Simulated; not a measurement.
# Fe(100) / 3.5 Å vacuum / Fe(100) under bias, part 2 of 2

How does the current of Fe(100) / 3.5 Å vacuum / Fe(100) depend on the alignment of the two magnets?

unnamed code; plane-wave DFT, PBE, PAW files, collinear spin; density and current solved under bias between two reservoirs (Landauer), atoms on ideal sites.

So far: The starting structure; Parallel moments.

### 2. Parallel moments (continued)

Table of open channels of the leads at 0 V, zone mean by energy, zero at the Fermi level:

| energy (eV) | channels left up | channels_left down | channels right up | channels_right down |
| --- | --- | --- | --- | --- |
| -0.288 | 2.13 | 1.29 | 2.13 | 1.29 |
| -0.252 | 2.22 | 1.14 | 2.22 | 1.14 |
| -0.216 | 2.24 | 1.10 | 2.24 | 1.10 |
| -0.180 | 2.15 | 1.06 | 2.15 | 1.06 |
| -0.144 | 2.15 | 1.03 | 2.15 | 1.03 |
| -0.108 | 2.10 | 0.981 | 2.10 | 0.981 |
| -0.072 | 2.04 | 0.969 | 2.04 | 0.969 |
| -0.036 | 2.03 | 0.883 | 2.03 | 0.883 |
| 0.000 | 1.92 | 0.870 | 1.92 | 0.870 |
| 0.036 | 1.86 | 0.870 | 1.86 | 0.870 |
| 0.072 | 1.80 | 0.833 | 1.80 | 0.833 |
| 0.108 | 1.55 | 0.821 | 1.55 | 0.821 |
| 0.144 | 1.47 | 0.821 | 1.47 | 0.821 |
| 0.180 | 1.31 | 0.883 | 1.31 | 0.883 |
| 0.216 | 1.23 | 0.907 | 1.23 | 0.907 |
| 0.252 | 1.16 | 0.883 | 1.16 | 0.883 |
| 0.288 | 1.10 | 0.895 | 1.10 | 0.895 |

Hartree potential energy less that at 0 V, planar mean against z:

| z (Å) | 0.2 V (eV) | 0.5 V (eV) | 1 V (eV) |
| --- | --- | --- | --- |
| 0 | 6.0e-4 | 0.0028 | 0.0067 |
| 2 | 0.0381 | 0.0971 | 0.195 |
| 4 | 0.0750 | 0.189 | 0.380 |
| 6 | 0.100 | 0.252 | 0.503 |
| 8 | 0.0999 | 0.250 | 0.501 |
| 10 | 0.0990 | 0.248 | 0.498 |
| 12 | 0.0972 | 0.244 | 0.490 |
| 14 | 0.0957 | 0.240 | 0.481 |
| 16 | 0.0920 | 0.231 | 0.464 |
| 18 | 0.0897 | 0.225 | 0.445 |
| 20 | 0.0898 | 0.222 | 0.434 |
| 22 | 0.0869 | 0.215 | 0.417 |
| 24 | 0.0843 | 0.208 | 0.394 |
| 26 | 0.0826 | 0.202 | 0.391 |
| 28 | 0.0696 | 0.178 | 0.355 |
| 30 | 0.0564 | 0.158 | 0.369 |
| 32 | -0.0162 | -0.0372 | -0.0419 |
| 34 | -0.0608 | -0.158 | -0.294 |
| 36 | -0.0737 | -0.193 | -0.398 |
| 38 | -0.0856 | -0.218 | -0.449 |
| 40 | -0.0867 | -0.221 | -0.452 |
| 42 | -0.0876 | -0.223 | -0.456 |
| 44 | -0.0905 | -0.228 | -0.461 |
| 46 | -0.0916 | -0.230 | -0.464 |
| 48 | -0.0931 | -0.234 | -0.471 |
| 50 | -0.0954 | -0.239 | -0.479 |
| 52 | -0.0976 | -0.244 | -0.489 |
| 54 | -0.0987 | -0.247 | -0.494 |
| 56 | -0.0996 | -0.249 | -0.498 |
| 58 | -0.0952 | -0.237 | -0.473 |
| 60 | -0.0624 | -0.155 | -0.308 |
| 62 | -0.0249 | -0.0614 | -0.121 |

The biased cycles converged, and the potential of a lead differs from one period to the next by at most 45 meV, within some hundredths of an eV as wanted.

By hand: at 1 V the transmission averages 0.261 per spin between −V/2 and V/2, so I ≈ G0 T V = 7.748×10⁻⁵ S × 0.261 × 1 V = 2.0e-5 A, against 2.0e-5 A from the program's sum.

### 3. Antiparallel moments

The upper electrode's moments are turned round and all else is kept, so that majority electrons of one side must enter minority states of the other.

input.yaml

```yaml
crystal:
  lattice:
    - [2.8665, 0.0, 0.0]
    - [0.0, 2.8665, 0.0]
    - [0.0, 0.0, 63.364]
  atoms:
    - { symbol: Fe, position: [0.0, 0.0, 0.1104728237], spin: 3.0 }
    - { symbol: Fe, position: [0.5, 0.5, 0.1330921343], spin: 3.0 }
    - { symbol: Fe, position: [0.0, 0.0, 0.155711445], spin: 3.0 }
    - { symbol: Fe, position: [0.5, 0.5, 0.1783307556], spin: 3.0 }
    - { symbol: Fe, position: [0.0, 0.0, 0.2009500663], spin: 3.0 }
    - { symbol: Fe, position: [0.5, 0.5, 0.2235693769], spin: 3.0 }
    - { symbol: Fe, position: [0.0, 0.0, 0.2461886876], spin: 3.0 }
    - { symbol: Fe, position: [0.5, 0.5, 0.2688079982], spin: 3.0 }
    - { symbol: Fe, position: [0.0, 0.0, 0.2914273089], spin: 3.0 }
    - { symbol: Fe, position: [0.5, 0.5, 0.3140466195], spin: 3.0 }
    - { symbol: Fe, position: [0.0, 0.0, 0.3366659302], spin: 3.0 }
    - { symbol: Fe, position: [0.5, 0.5, 0.3592852408], spin: 3.0 }
    - { symbol: Fe, position: [0.0, 0.0, 0.3819045515], spin: 3.0 }
    - { symbol: Fe, position: [0.5, 0.5, 0.4045238621], spin: 3.0 }
    - { symbol: Fe, position: [0.0, 0.0, 0.4271431728], spin: 3.0 }
    - { symbol: Fe, position: [0.5, 0.5, 0.4497624834], spin: 3.0 }
    - { symbol: Fe, position: [0.0, 0.0, 0.4723817941], spin: 3.0 }
    - { symbol: Fe, position: [0.0, 0.0, 0.5276182059], spin: -3.0 }
    - { symbol: Fe, position: [0.5, 0.5, 0.5502375166], spin: -3.0 }
    - { symbol: Fe, position: [0.0, 0.0, 0.5728568272], spin: -3.0 }
    - { symbol: Fe, position: [0.5, 0.5, 0.5954761379], spin: -3.0 }
    - { symbol: Fe, position: [0.0, 0.0, 0.6180954485], spin: -3.0 }
    - { symbol: Fe, position: [0.5, 0.5, 0.6407147592], spin: -3.0 }
    - { symbol: Fe, position: [0.0, 0.0, 0.6633340698], spin: -3.0 }
    - { symbol: Fe, position: [0.5, 0.5, 0.6859533805], spin: -3.0 }
    - { symbol: Fe, position: [0.0, 0.0, 0.7085726911], spin: -3.0 }
    - { symbol: Fe, position: [0.5, 0.5, 0.7311920018], spin: -3.0 }
    - { symbol: Fe, position: [0.0, 0.0, 0.7538113124], spin: -3.0 }
    - { symbol: Fe, position: [0.5, 0.5, 0.7764306231], spin: -3.0 }
    - { symbol: Fe, position: [0.0, 0.0, 0.7990499337], spin: -3.0 }
    - { symbol: Fe, position: [0.5, 0.5, 0.8216692444], spin: -3.0 }
    - { symbol: Fe, position: [0.0, 0.0, 0.844288555], spin: -3.0 }
    - { symbol: Fe, position: [0.5, 0.5, 0.8669078657], spin: -3.0 }
    - { symbol: Fe, position: [0.0, 0.0, 0.8895271763], spin: -3.0 }
magnetization:
  spin_polarized: true
kpoints:
  mp_grid: { grid: [7, 7, 1] }
hamiltonian:
  xc: pbe
scf:
  occupations: { method: fermi_dirac, width: 0.1 }
  max_iter: 80
output:
  current_voltage:
    leads: [[7, 9], [24, 26]]
    bias: [0.2, 0.5, 1.0]
    kmesh: [18, 18]
    de: 0.036
    electrode_ends: [16, 17]
  write_potential: true
  write_density: true
  volumetric_format: npy
```

Run with:

```console
dft run input.yaml --threads 4 --pin off --max-ram 15360MiB --backend cpu --events-out ev --progress --plain --runs-dir out
```

Numbers of over 12 decimals in the logs are rounded to 6 here.

The log of the run:

```text
Engine: dft, aarch64-unknown-linux-gnu
Pseudopotentials: kind: paw
Pseudopotential: Fe, paw, valence charge 16, recommended cutoff 420 eV (normal), Fe.paw
Functional definition: PBE
  parameter kappa = 0.804
  parameter beta = 0.066725
  exchange = pbe_x(kappa = kappa, mu = beta*pi^2/3)
  correlation = pbe_c(beta = beta)
Crystal: 34 atoms, lattice volume = 520.651 Å³
Basis set: ecut = 420 eV, 10167 PW (Γ)
Bands: 388, of which v1, the nominal top of the filled ones, is band 272 counted from 1 (271 counted from 0)
Symmetry: 8 space group operations
Space group: P4mm (ITA 99), of the structure as read, at distance tolerance 8.0e-5 Å
Magnetic group: BNS 123.341 (UNI 1001), of the structure as read, at distance tolerance 8.0e-5 Å
k-points: 10 of 49
Non-local potential: Fe, projectors of the file, l = 0: 3, l = 1: 2, l = 2: 3, l = 3: 1
PAW form: soft (Blöchl's): semilocal exchange-correlation on the pseudo side does not see the compensation charge
PAW one-centre angular grid: Fe, 590 points (default); XC on 64 Gauss nodes
Initial density: superposition of atomic densities (neutral atoms: chi_scale 0, normalization atom)
Starting moments: Σ|m| = 102 μB on 34 of 34 sites
Starting magnetic order: antiferromagnet; an inversion exchanges its spin sublattices: spin-degenerate at every k-point
Initial wavefunctions: pseudopotential atomic-orbital guess
Functional: x = pbe(κ = 0.804, μ = 0.219515), c = pbe(β = 0.066725)
SCF iter   1: F=—  HF=-152332.988842 eV  |F-HF|=—  |Δ(HF+E_count)|=         —  Δρ=7.21e-2 (↑7.21e-2 ↓7.21e-2)  dr2=1.36e2  dr2_m=1.38e1  M=-0.001 μB ∫|m|=81.637 μB  β_m=0.30  ethr=3.10e-3  ⟨swp⟩=6.3  Hψ=32381  notcnv=0  defer=718
Mixer restart at iter 1: flushing history
preconditioner: auto → LDOS  [metal: Δε(μ)=0.015 eV  Ē_g=7.763 eV  σ=0.100 eV  W_gap=0.04  n_scr=186 (ndim 8)  ℏωp=26.8 eV  f_vac=0.192  D(μ)=28.11/eV (n_scr^D=278)]
spin=Collinear: LDOS preconditioning applied to the charge; magnetization (m = ρ↑ − ρ↓) channel mixes plain (no charge-response kernel on spin).
SCF iter   2: F=—  HF=-152314.487623 eV  |F-HF|=—  |Δ(HF+E_count)|=    1.85e1  Δρ=2.30e-2 (↑2.30e-2 ↓2.29e-2)  dr2=1.16e1  dr2_m=2.04e0  M=0.004 μB ∫|m|=86.333 μB  β_m=0.32  ethr=3.10e-3  ⟨swp⟩=3.1  Hψ=13740  notcnv=0  defer=1086
SCF iter   3: F=—  HF=-152323.080062 eV  |F-HF|=—  |Δ(HF+E_count)|=    8.59e0  Δρ=1.54e-2 (↑1.54e-2 ↓1.54e-2)  dr2=8.45e-1  dr2_m=1.03e0  M=-0.006 μB ∫|m|=84.979 μB  β_m=0.42  ethr=2.14e-3  ⟨swp⟩=2.5  Hψ=9980  notcnv=0  defer=1096
SCF iter   4: F=—  HF=-152329.193009 eV  |F-HF|=—  |Δ(HF+E_count)|=    6.11e0  Δρ=8.68e-3 (↑8.60e-3 ↓8.68e-3)  dr2=9.67e-1  dr2_m=3.25e-1  M=0.006 μB ∫|m|=84.287 μB  β_m=0.71  ethr=1.55e-4  ⟨swp⟩=2.6  Hψ=14337  notcnv=0  defer=1102
SCF iter   5: F=—  HF=-152331.581909 eV  |F-HF|=—  |Δ(HF+E_count)|=    2.39e0  Δρ=5.95e-3 (↑5.30e-3 ↓5.95e-3)  dr2=4.40e-1  dr2_m=3.89e-2  M=-0.027 μB ∫|m|=85.016 μB  β_m=0.65  ethr=1.55e-4  ⟨swp⟩=2.3  Hψ=9822  notcnv=0  defer=1088
SCF iter   6: F=—  HF=-152331.891607 eV  |F-HF|=—  |Δ(HF+E_count)|=   3.10e-1  Δρ=3.18e-3 (↑3.15e-3 ↓3.18e-3)  dr2=1.46e-1  dr2_m=6.79e-3  M=0.020 μB ∫|m|=84.778 μB  β_m=0.58  ethr=8.08e-5  ⟨swp⟩=2.0  Hψ=13145  notcnv=0  defer=1092
SCF iter   7: F=—  HF=-152331.912944 eV  |F-HF|=—  |Δ(HF+E_count)|=   2.13e-2  Δρ=4.94e-4 (↑4.94e-4 ↓4.61e-4)  dr2=2.53e-2  dr2_m=5.28e-4  M=0.000 μB ∫|m|=84.471 μB  β_m=0.59  ethr=2.68e-5  ⟨swp⟩=2.1  Hψ=11955  notcnv=0  defer=1092
SCF iter   8: F=—  HF=-152331.913388 eV  |F-HF|=—  |Δ(HF+E_count)|=   4.44e-4  Δρ=4.14e-4 (↑4.03e-4 ↓4.14e-4)  dr2=1.56e-3  dr2_m=3.45e-4  M=0.006 μB ∫|m|=84.426 μB  β_m=0.62  ethr=4.65e-6  ⟨swp⟩=2.0  Hψ=10199  notcnv=0  defer=1088
SCF iter   9: F=—  HF=-152331.913210 eV  |F-HF|=—  |Δ(HF+E_count)|=   1.78e-4  Δρ=2.13e-4 (↑2.13e-4 ↓2.02e-4)  dr2=4.95e-4  dr2_m=1.09e-4  M=-0.002 μB ∫|m|=84.446 μB  β_m=0.55  ethr=2.87e-7  ⟨swp⟩=3.0  Hψ=13885  notcnv=0  defer=1088
[...]
SCF iter  13: F=—  HF=-152331.913148 eV  |F-HF|=—  |Δ(HF+E_count)|=   1.94e-7  Δρ=9.55e-6 (↑9.04e-6 ↓9.55e-6)  dr2=7.54e-7  dr2_m=1.68e-7  M=-0.000 μB ∫|m|=84.443 μB  β_m=0.51  ethr=1.17e-9  ⟨swp⟩=2.1  Hψ=10445  notcnv=0  defer=1088
SCF iter  14: F=—  HF=-152331.913148 eV  |F-HF|=—  |Δ(HF+E_count)|=   4.00e-8  Δρ=3.36e-6 (↑3.36e-6 ↓2.97e-6)  dr2=1.08e-7  dr2_m=2.79e-8  M=0.000 μB ∫|m|=84.443 μB  β_m=0.68  ethr=1.39e-10  ⟨swp⟩=2.9  Hψ=14538  notcnv=0  defer=1088
SCF iter  15: F=—  HF=-152331.913148 eV  |F-HF|=—  |Δ(HF+E_count)|=   9.26e-8  Δρ=2.13e-6 (↑2.13e-6 ↓1.80e-6)  dr2=3.19e-8  dr2_m=9.14e-9  M=-0.000 μB ∫|m|=84.443 μB  β_m=0.75  ethr=1.99e-11  ⟨swp⟩=3.1  Hψ=15898  notcnv=0  defer=1088
SCF iter  16: F=—  HF=-152331.913148 eV  |F-HF|=—  |Δ(HF+E_count)|=   3.43e-8  Δρ=2.10e-6 (↑2.10e-6 ↓1.59e-6)  dr2=1.53e-7  dr2_m=2.18e-9  M=0.000 μB ∫|m|=84.443 μB  β_m=0.61  ethr=5.86e-12  ⟨swp⟩=3.0  Hψ=17626  notcnv=0  defer=1088
SCF iter  17: F=-152331.913148 eV  HF=-152331.913148 eV  |F-HF|=4.24e-8  |Δ(HF+E_count)|=   1.07e-8  Δρ=8.60e-7 (↑7.41e-7 ↓8.60e-7)  dr2=4.49e-8  dr2_m=4.86e-10  M=-0.000 μB ∫|m|=84.443 μB  ethr=5.86e-12  ⟨swp⟩=12.4  Hψ=47802  notcnv=0
SCF 1 converged in 17 iterations: F = -152331.913148 eV  dr2 = 4.49e-8
[...]
bias +0 V, iteration  1: dr2 2.37e-1 eV, mean Fermi level 12.8488 eV
bias +0 V, iteration  2: dr2 1.16e-1 eV, mean Fermi level 12.8501 eV
bias +0 V, iteration  3: dr2 1.50e-3 eV, mean Fermi level 12.8503 eV
bias +0 V, iteration  4: dr2 2.56e-4 eV, mean Fermi level 12.8520 eV
bias +0 V, iteration  5: dr2 6.72e-4 eV, mean Fermi level 12.8507 eV
bias +0 V, iteration  6: dr2 2.78e-4 eV, mean Fermi level 12.8520 eV
bias +0 V, iteration  7: dr2 1.13e-4 eV, mean Fermi level 12.8508 eV
bias +0 V, iteration  8: dr2 3.58e-5 eV, mean Fermi level 12.8515 eV
[...]
bias +1 V, iteration  7: dr2 5.96e-3 eV, mean Fermi level 12.8506 eV
bias +1 V, iteration  8: dr2 3.67e-3 eV, mean Fermi level 12.8507 eV
bias +1 V, iteration  9: dr2 6.33e-4 eV, mean Fermi level 12.8503 eV
bias +1 V, iteration 10: dr2 1.21e-4 eV, mean Fermi level 12.8505 eV
```

Run time: 45 min. Hardware: 4 threads of Arm Neoverse V2, shared host; peak memory 6.5 GiB.

The run was cut off at the time limit after its SCF loop had closed; no result of it is taken.

### 4. Results

```
conductance at 0 V       : 2.6e14 S/m²
current density at 0.2 V : 5.01e13 A/m²
current density at 0.5 V : 1.22e14 A/m²
current density at 1 V   : 2.46e14 A/m²
voltage drop at 1 V      : 0.875 V
```

**Reading.** The junction passes 2.5e14 A/m² at 1 V and has a conductance of 2.6e14 S/m² at 0 V. With 0.28 G0 per surface cell the junction lies between tunnelling and contact. 87.5 % of the bias falls between the cuts in the two leads at 1 V, the rest at the reservoirs. I/V changes by a factor of 0.98 from 0.2 to 1 V: the curve is close to ohmic. On every other k-point the current differs by up to 4.8 % (at 0.2 V), a sign, though no proof, that the mesh serves. One magnetic start was tried for each arrangement, and the two spins conduct in parallel without mixing.

[Logs are printed without paths, hosts, clocks, repeated set-up lines and the standing remarks that a program may print on its own settings, such as how far it seeks lower states.]

[Hosts, paths, dates, database ids (printed as entryN), source tags and the programs' standing remarks are cut or masked in the printed files.]
